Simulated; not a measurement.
# Simulated STM of Pb(111)-(2x2)-F, top site, part 3 of 3

Aim: Tersoff-Hamann images and vacuum spectra of Pb(111)-(2x2)-F, top site.

Plane-wave DFT, PBE, built-in PAW (the session's first sound run).

So far, work function, upper face (eV): step 2 (relaxing the slab) 5.81.

### 3. Band densities for the images (continued)

Level of this step: plane-wave DFT, PBE, built-in PAW; Tersoff-Hamann images.

Band density in the ca plane at fractional y = 0.000, with atoms of Pb and F within 0.2 Å of it.

Ten steps, logarithmic in the rise over the least value, from '0' (0.000 Å⁻³) to '9' (0.068 Å⁻³), each cell a mean:
```
43333333345555544456542389741000000000000000
44444333445555544555543145421000000000000000
45544444455555444556653101110000000000000000
55555444455555444556543100000000000000000000
55555445555555444555543200000000000000000000
55555445555555445566543210000000000000000000
44444444454445555666653210000000000000000000
44444444444445555555554210000000000000000000
44333333444445554675554310000000000000000000
44333333334445554675454310000000000000000000
44443344444445555565554210000000000000000000
44444444444445556555654210000000000000000000
55544444555555555666553210000000000000000000
55555445555555444555543210000000000000000000
55555444555555444555543100000000000000000000
55554444455555444556653100000000000000000000
44444433445555544555553023210000000000000000
44443333345555544446542267631000000000000000
43333333345555544455432499852000000000000000
```
Columns run along c (16.0 Å, from fractional 0.39 to 0.97 of the cell), rows up along a (7.0 Å). Atoms in or near the plane, at fractional coordinates: Pb at (0.64, 0.00), Pb at (0.62, 0.50), F at (0.72, 0.00).

Band density in the ca plane at fractional y = 0.000, with atoms of Pb and F within 0.2 Å of it.

Ten steps, logarithmic in the rise over the least value, from '0' (0.00 Å⁻³) to '9' (0.25 Å⁻³), each cell a mean:
```
44433222334444333445431489741000000000000000
44443333344444333444442145421000000000000000
44444333455544333455542001110000000000000000
44554444555554433455542100000000000000000000
44555444555554444445443100000000000000000000
44555444555554445555543210000000000000000000
44444434444445555555554210000000000000000000
44443333444455565445554310000000000000000000
44433223344455664665565321000000000000000000
44433223334455654666565321000000000000000000
44443333344455565555564310000000000000000000
44444333444455555555554210000000000000000000
44554444455545555555543210000000000000000000
44555444555554444455443210000000000000000000
44555444555554444445442100000000000000000000
44554434455554433455542100000000000000000000
44444333445544333444542023310000000000000000
44443323344444333445432267631000000000000000
44433222334444333444331599852000000000000000
```
Columns run along c (16.0 Å, from fractional 0.39 to 0.97 of the cell), rows up along a (7.0 Å). Atoms in or near the plane, at fractional coordinates: Pb at (0.64, 0.00), Pb at (0.62, 0.50), F at (0.72, 0.00).

By hand: a state at energy E under a flat barrier decays with κ = 0.512 √(barrier in eV) Å⁻¹. For the window at +0.05 V the mean barrier is 5.82 − (+0.03) = 5.80 eV, so κ = 1.23 Å⁻¹ for states at the zone centre; the fit gives 1.37 Å⁻¹. It is larger, as for states with momentum along the surface, which decay faster.

Over the biases and setpoints the corrugation runs from 0.28 to 1.2 Å.

### 4. A changed input

A run with a changed input: it repeats the earlier run that gave the images with kpoints.mp_grid.grid from [12, 12, 1] to [3, 3, 1]; its output block differs too.

The input, input.yaml:

```yaml
crystal:
  lattice:
    - [7.0003571337, 0.0, 0.0]
    - [3.5001785669, 6.0624871134, 0.0]
    - [0.0, 0.0, 27.64385342]
  atoms:
    - { symbol: Pb, position: [0.0, 0.0, 0.3074824581] }
    - { symbol: Pb, position: [0.0, 0.5, 0.3074824581] }
    - { symbol: Pb, position: [0.5, 0.0, 0.3074824581] }
    - { symbol: Pb, position: [0.5, 0.5, 0.3074824581] }
    - { symbol: Pb, position: [0.1666666667, 0.1666666667, 0.4108647105] }
    - { symbol: Pb, position: [0.1666666667, 0.6666666667, 0.4108647105] }
    - { symbol: Pb, position: [0.6666666667, 0.1666666667, 0.4108647105] }
    - { symbol: Pb, position: [0.6666666667, 0.6666666667, 0.4108647105] }
    - { symbol: Pb, position: [0.3333333333, 0.3333333333, 0.5208579294] }
    - { symbol: Pb, position: [0.3378335204, 0.8310832398, 0.5176262836] }
    - { symbol: Pb, position: [0.8310832398, 0.3378335204, 0.5176262836] }
    - { symbol: Pb, position: [0.8310832398, 0.8310832398, 0.5176262836] }
    - { symbol: Pb, position: [0.0, 0.0, 0.6390668474] }
    - { symbol: Pb, position: [0.0012050224, 0.4993974888, 0.6214441212] }
    - { symbol: Pb, position: [0.4993974888, 0.0012050224, 0.6214441212] }
    - { symbol: Pb, position: [0.4993974888, 0.4993974888, 0.6214441212] }
    - { symbol: F, position: [0.0, 0.0, 0.7152603364] }
kpoints:
  mp_grid: { grid: [3, 3, 1] }
hamiltonian:
  xc: pbe
scf:
  occupations: { method: fermi_dirac, width: 0.05 }
  convergence: { dr2_threshold: 1.0e-09 }
  n_extra_bands: 33
efield:
  axis: 3
  dipole_correction: true
  ramp_position: 0.97
  ramp_width: 0.06
output:
  band_densities: [{ e_range: [-0.4, 0] }, { e_range: [0, 0.4] }]
  write_potential: true
  write_density: true
  volumetric_format: npy
basis:
  ecutwfc: "600 eV"
```

Command:

```
$ dft run input.yaml --threads 4 --pin off --max-ram 12288MiB --backend cpu --events-out ev --progress --plain --runs-dir out
```

Numbers of over 12 decimals in the logs are rounded to 6 here.

Log:

```text
[...]
Crystal: 17 atoms, lattice volume = 1173.193 Å³
Basis set: ecut = 600 eV, 39051 PW (Γ)
Bands: 149, of which v1, the nominal top of the filled ones, is band 116 counted from 1 (115 counted from 0)
Symmetry: 6 space group operations
[...]
k-points: 3 of 9 (time reversal used)
[...]
SCF iter   1: F=—  HF=-191309.351518 eV  |F-HF|=—  |Δ(HF+E_count)|=         —  Δρ=1.94e-3  dr2=6.47e-1  ethr=1.77e-3  p=-0.416 e·Å  D=-6.41e-2 V/Å  ΔV_dip=1.77 eV  dr2_dipole=3.43e-1  V_vac-E_F(+/−)=5.46/3.69 eV  ⟨swp⟩=8.3  Hψ=2214  notcnv=0  defer=16
[...]
SCF iter  11: F=-191309.319489 eV  HF=-191309.319489 eV  |F-HF|=8.73e-11  |Δ(HF+E_count)|=  1.46e-10  Δρ=7.83e-8  dr2=1.66e-10  ethr=1.00e-12  p=-0.469 e·Å  D=-7.24e-2 V/Å  ΔV_dip=2.00 eV  dr2_dipole=8.17e-13  V_vac-E_F(+/−)=5.81/3.80 eV  ⟨swp⟩=3.0  Hψ=877  notcnv=0
SCF 1 converged in 11 iterations: F = -191309.319489 eV  dr2 = 1.66e-10
[...]
SCF converged after 11 iterations
Free energy (F): -191309.319489 eV
[...]
Internal energy: -191309.224457 eV  (E = F + TS)
E sigma→0 (E₀):  -191309.271973 eV
Entropy (-TS):   -0.095032 eV (-5.590 meV/atom)
Fermi energy:    1.802888 eV
Dipole field:    D = -0.072395 V/Å  (p = -0.469372 e·Å, saw-weighted, corrected)
Work function:   Φ+ = 5.8057 eV   Φ− = 3.8045 eV
[...]
--- Band table (eV) ---
  k-point 0: bands = [... 112 lower, -0.3285, 0.4175, 2.5476, 2.5476, 2.7349, 2.8759, 2.9272, 2.9272, ... 29 higher]
  k-point 1: bands = [... 112 lower, 0.8249, 1.3621, 1.6361, 1.7804, 1.9299, 2.4331, 2.4674, 2.6753, ... 29 higher]
  k-point 2: bands = [... 112 lower, 1.4448, 1.4651, 1.6617, 1.7389, 1.9266, 2.2116, 2.2474, 2.3568, ... 29 higher]
--- Band densities, each state counted as filled ---
  window                                       electrons  max residual (eV)  cut levels
  e_range: [-0.4, 0]                            4.444444             2.0e-6           0
  e_range: [0, 0.4]                             1.777778             3.2e-5           0
```

Elapsed: 34 s, on 4 threads of Arm Neoverse V2, shared host; peak memory 3.8 GiB; 2.3 min of CPU time.

| quantity | this run | earlier run | difference |
| --- | --- | --- | --- |
| work function, upper face (eV) | 5.806 | 5.821 | -0.015 |
| work function, lower face (eV) | 3.804 | 3.806 | -0.0016 |
| dipole along the normal (e·Å) | -0.4694 | -0.4726 | 0.0032 |
| decay constant at -0.4 V (Å⁻¹) | 1.393 | 1.380 | 0.013 |
| corrugation at -0.4 V, setpoint from 3.5 Å (Å) | 0.5816 | 1.125 | -0.54 |
| decay constant at +0.4 V (Å⁻¹) | 1.361 | 1.354 | 0.0079 |

What moves beyond 0.01 in its unit (for the dipole 0.5 % and 5e-5 e·Å, for corrugations under 0.1 Å a tenth of their size): corrugation at -0.4 V, setpoint from 3.5 Å (-0.543 Å), work function, upper face (-0.0153 eV), dipole along the normal (+0.0032 e·Å) and decay constant at -0.4 V (+0.0133 Å⁻¹).

The change shows in the results, which are not taken further.

### 5. Varying the input: basis.xc_grid = 4

Another changed input: it repeats the earlier run that gave the images with basis.xc_grid to 4; its output block differs too.

input.yaml: that of step 4 with these lines changed.

```diff
@@ -24,3 +24,3 @@
 kpoints:
-  mp_grid: { grid: [3, 3, 1] }
+  mp_grid: { grid: [12, 12, 1] }
 hamiltonian:
@@ -43 +43,2 @@
   ecutwfc: "600 eV"
+  xc_grid: 4
```

Log:

```text
[...]
Crystal: 17 atoms, lattice volume = 1173.193 Å³
Basis set: ecut = 600 eV, 39051 PW (Γ), exchange–correlation on 240×240×900 points (64 copies of the dense FFT grid, shifted against one another)
Bands: 149, of which v1, the nominal top of the filled ones, is band 116 counted from 1 (115 counted from 0)
Symmetry: 6 space group operations
[...]
k-points: 19 of 144 (time reversal used)
[...]
SCF iter   1: F=—  HF=-191309.616468 eV  |F-HF|=—  |Δ(HF+E_count)|=         —  Δρ=1.61e-3  dr2=5.00e-1  ethr=1.77e-3  p=-0.416 e·Å  D=-6.41e-2 V/Å  ΔV_dip=1.77 eV  dr2_dipole=2.80e-1  V_vac-E_F(+/−)=5.52/3.75 eV  ⟨swp⟩=8.1  Hψ=13758  notcnv=0  defer=109
[...]
SCF iter  10: F=-191309.599838 eV  HF=-191309.599838 eV  |F-HF|=3.20e-10  |Δ(HF+E_count)|=   1.28e-9  Δρ=7.64e-8  dr2=1.12e-10  ethr=1.00e-12  p=-0.473 e·Å  D=-7.29e-2 V/Å  ΔV_dip=2.01 eV  dr2_dipole=5.56e-12  V_vac-E_F(+/−)=5.82/3.81 eV  ⟨swp⟩=15.3  Hψ=15126  notcnv=0
SCF 1 converged in 10 iterations: F = -191309.599838 eV  dr2 = 1.12e-10
[...]
SCF converged after 10 iterations
Free energy (F): -191309.599838 eV
[...]
Internal energy: -191309.531574 eV  (E = F + TS)
E sigma→0 (E₀):  -191309.565706 eV
Entropy (-TS):   -0.068264 eV (-4.016 meV/atom)
Fermi energy:    1.771287 eV
Dipole field:    D = -0.072881 V/Å  (p = -0.472525 e·Å, saw-weighted, corrected)
Work function:   Φ+ = 5.8209 eV   Φ− = 3.8062 eV
[...]
--- Band table (eV; the first three rows and the last of 19) ---
  k-point 0: bands = [... 112 lower, -0.3052, 0.4384, 2.5666, 2.5666, 2.7512, 2.8966, 2.9463, 2.9463, ... 29 higher]
  k-point 1: bands = [... 112 lower, -0.0902, 0.4645, 2.2309, 2.4326, 2.6037, 2.8935, 3.0797, 3.1454, ... 29 higher]
  k-point 2: bands = [... 112 lower, 0.4502, 0.5436, 1.7494, 2.2081, 2.3920, 2.9369, 3.2001, 3.2585, ... 29 higher]
  k-point 18: bands = [... 112 lower, 1.4748, 1.4988, 1.6926, 1.7715, 1.9680, 2.2501, 2.2818, 2.3943, ... 29 higher]
--- Band densities, each state counted as filled ---
  window                                       electrons  max residual (eV)  cut levels
  e_range: [-0.4, 0]                            3.527778             3.5e-6           0
  e_range: [0, 0.4]                             2.527778             2.7e-5           0
```

The job ended after 3.8 min (4 threads; peak memory 10 GiB; 15 min of CPU time).

This step gave:

```yaml
energy_at_zero_smearing: -191309.5657 eV
dipole_along_the_normal: -0.4725 e·Å
decay_constant_at_minus_0p4_v: 1.382 Å⁻¹
decay_constant_at_plus_0p4_v: 1.356 Å⁻¹
```

Tip height over the top atom over a1 and a2. Constant current at the density 6.160e-08 e/Å^3, sample bias -0.4 V.

Values in Å, 12 rows by 16 columns, each cell a mean:
```
3.99 3.98 3.92 3.81 3.65 3.46 3.26 3.10 3.04 3.06 3.17 3.36 3.56 3.74 3.87 3.95
3.90 3.92 3.89 3.81 3.68 3.52 3.32 3.14 3.03 3.00 3.05 3.18 3.36 3.56 3.72 3.83
3.71 3.76 3.77 3.72 3.63 3.50 3.33 3.16 3.03 2.97 2.97 3.02 3.14 3.30 3.47 3.61
3.47 3.54 3.57 3.56 3.50 3.40 3.28 3.14 3.03 2.96 2.93 2.95 3.00 3.09 3.22 3.35
3.20 3.26 3.31 3.32 3.30 3.25 3.17 3.10 3.03 2.98 2.95 2.94 2.96 2.99 3.05 3.12
3.06 3.07 3.09 3.10 3.10 3.09 3.07 3.05 3.04 3.02 3.02 3.01 3.01 3.02 3.03 3.04
3.07 3.03 2.99 2.97 2.95 2.96 2.97 3.01 3.05 3.09 3.13 3.17 3.19 3.18 3.16 3.12
3.24 3.14 3.05 2.97 2.91 2.90 2.92 2.98 3.06 3.16 3.26 3.35 3.40 3.42 3.40 3.34
3.53 3.40 3.25 3.10 2.98 2.92 2.91 2.96 3.07 3.22 3.37 3.51 3.60 3.66 3.66 3.62
3.76 3.65 3.50 3.32 3.14 3.01 2.96 2.98 3.07 3.23 3.42 3.59 3.72 3.80 3.83 3.82
3.93 3.85 3.73 3.56 3.36 3.17 3.05 3.01 3.06 3.20 3.39 3.59 3.75 3.87 3.94 3.96
4.00 3.95 3.86 3.72 3.53 3.33 3.15 3.05 3.05 3.13 3.31 3.51 3.70 3.85 3.95 4.00
```
Columns: a1 from 0 to 0.967; rows upwards: a2 from 0 to 0.967.

Tip height over the top atom over a1 and a2. Constant current at the density 4.466e-08 e/Å^3, sample bias +0.4 V.

Ten even steps from '0' (2.98 Å) to '9' (4.02 Å), each cell a mean:
```
999998776543211111112345678999
999998876543211101112234667889
899988876543211100011223456788
888888776543221100000112345677
677777766543221100000011234556
566666665443221100000001122344
444555554433211100000000011223
233344443332211100000000001112
122222222222111100000000000111
111111111111111100000000000011
111110000001111111111100111111
110000000000000111111111111111
111000000000000011112222222221
221100000000000011222333333332
332211000000000011223444555444
543321100000000011234455666655
665432210000000012234566777777
776654321100000012234567788888
887765432110000011234567788898
998876543211000011234567889999
999887654321110111234567789999
999988765432111111123456788999
```
Columns: a1 from 0 to 0.967; rows upwards: a2 from 0 to 0.967.

| quantity | this run | earlier run | difference |
| --- | --- | --- | --- |
| work function, upper face (eV) | 5.821 | 5.821 | -1.1e-4 |
| work function, lower face (eV) | 3.806 | 3.806 | 8.3e-5 |
| dipole along the normal (e·Å) | -0.4725 | -0.4726 | 4.4e-5 |
| decay constant at -0.4 V (Å⁻¹) | 1.382 | 1.380 | 0.0021 |
| corrugation at -0.4 V, setpoint from 3.5 Å (Å) | 1.125 | 1.125 | 1.2e-4 |
| decay constant at +0.4 V (Å⁻¹) | 1.356 | 1.354 | 0.0023 |
| corrugation at +0.4 V, setpoint from 3.5 Å (Å) | 1.040 | 1.040 | 2.6e-4 |

Nothing in the table moves by 0.01 in its unit (for the dipole 0.5 % and 5e-5 e·Å).

### 6. Outcome

```yaml
work_function: 5.82 eV
filled_states_sample_bias_minus_0p05_v_setpoint_the_mean_density_at_3p5_a: corrugation 1.1 Å, highest over F
filled_states_sample_bias_minus_0p4_v_setpoint_the_mean_density_at_3p5_a: corrugation 1.1 Å, highest over F
filled_states_sample_bias_minus_1p2_v_setpoint_the_mean_density_at_3p5_a: corrugation 0.83 Å, highest over F
empty_states_sample_bias_plus_0p05_v_setpoint_the_mean_density_at_3p5_a: corrugation 1.2 Å, highest over F
empty_states_sample_bias_plus_0p4_v_setpoint_the_mean_density_at_3p5_a: corrugation 1.0 Å, highest over F
empty_states_sample_bias_plus_1p2_v_setpoint_the_mean_density_at_3p5_a: corrugation 0.28 Å, highest over F
```

The bright spots lie over F in the filled states and over F in the empty states, with corrugations from 0.28 to 1.2 Å. Between 3 and 5 Å the density falls as exp(−2κz) with κ from 1.16 to 1.40 Å⁻¹, so the current drops by a factor of 10 to 17 per ångström. Windows of 0.1 eV or less hold few states of the mesh, so their images are sensitive to sampling. The Tersoff-Hamann model takes an s-wave tip and leaves out forces between tip and sample. The in-plane cell was held at the value typed in, not relaxed. Spin-orbit coupling is left out, which matters for the bands of elements this heavy.

[Logs are printed without paths, hosts, clocks, repeated set-up lines and the standing remarks that a program may print on its own settings, such as how far it seeks lower states.]

[Hosts, paths, dates, database ids (printed as entryN), source tags and the programs' standing remarks are cut or masked in the printed files.]
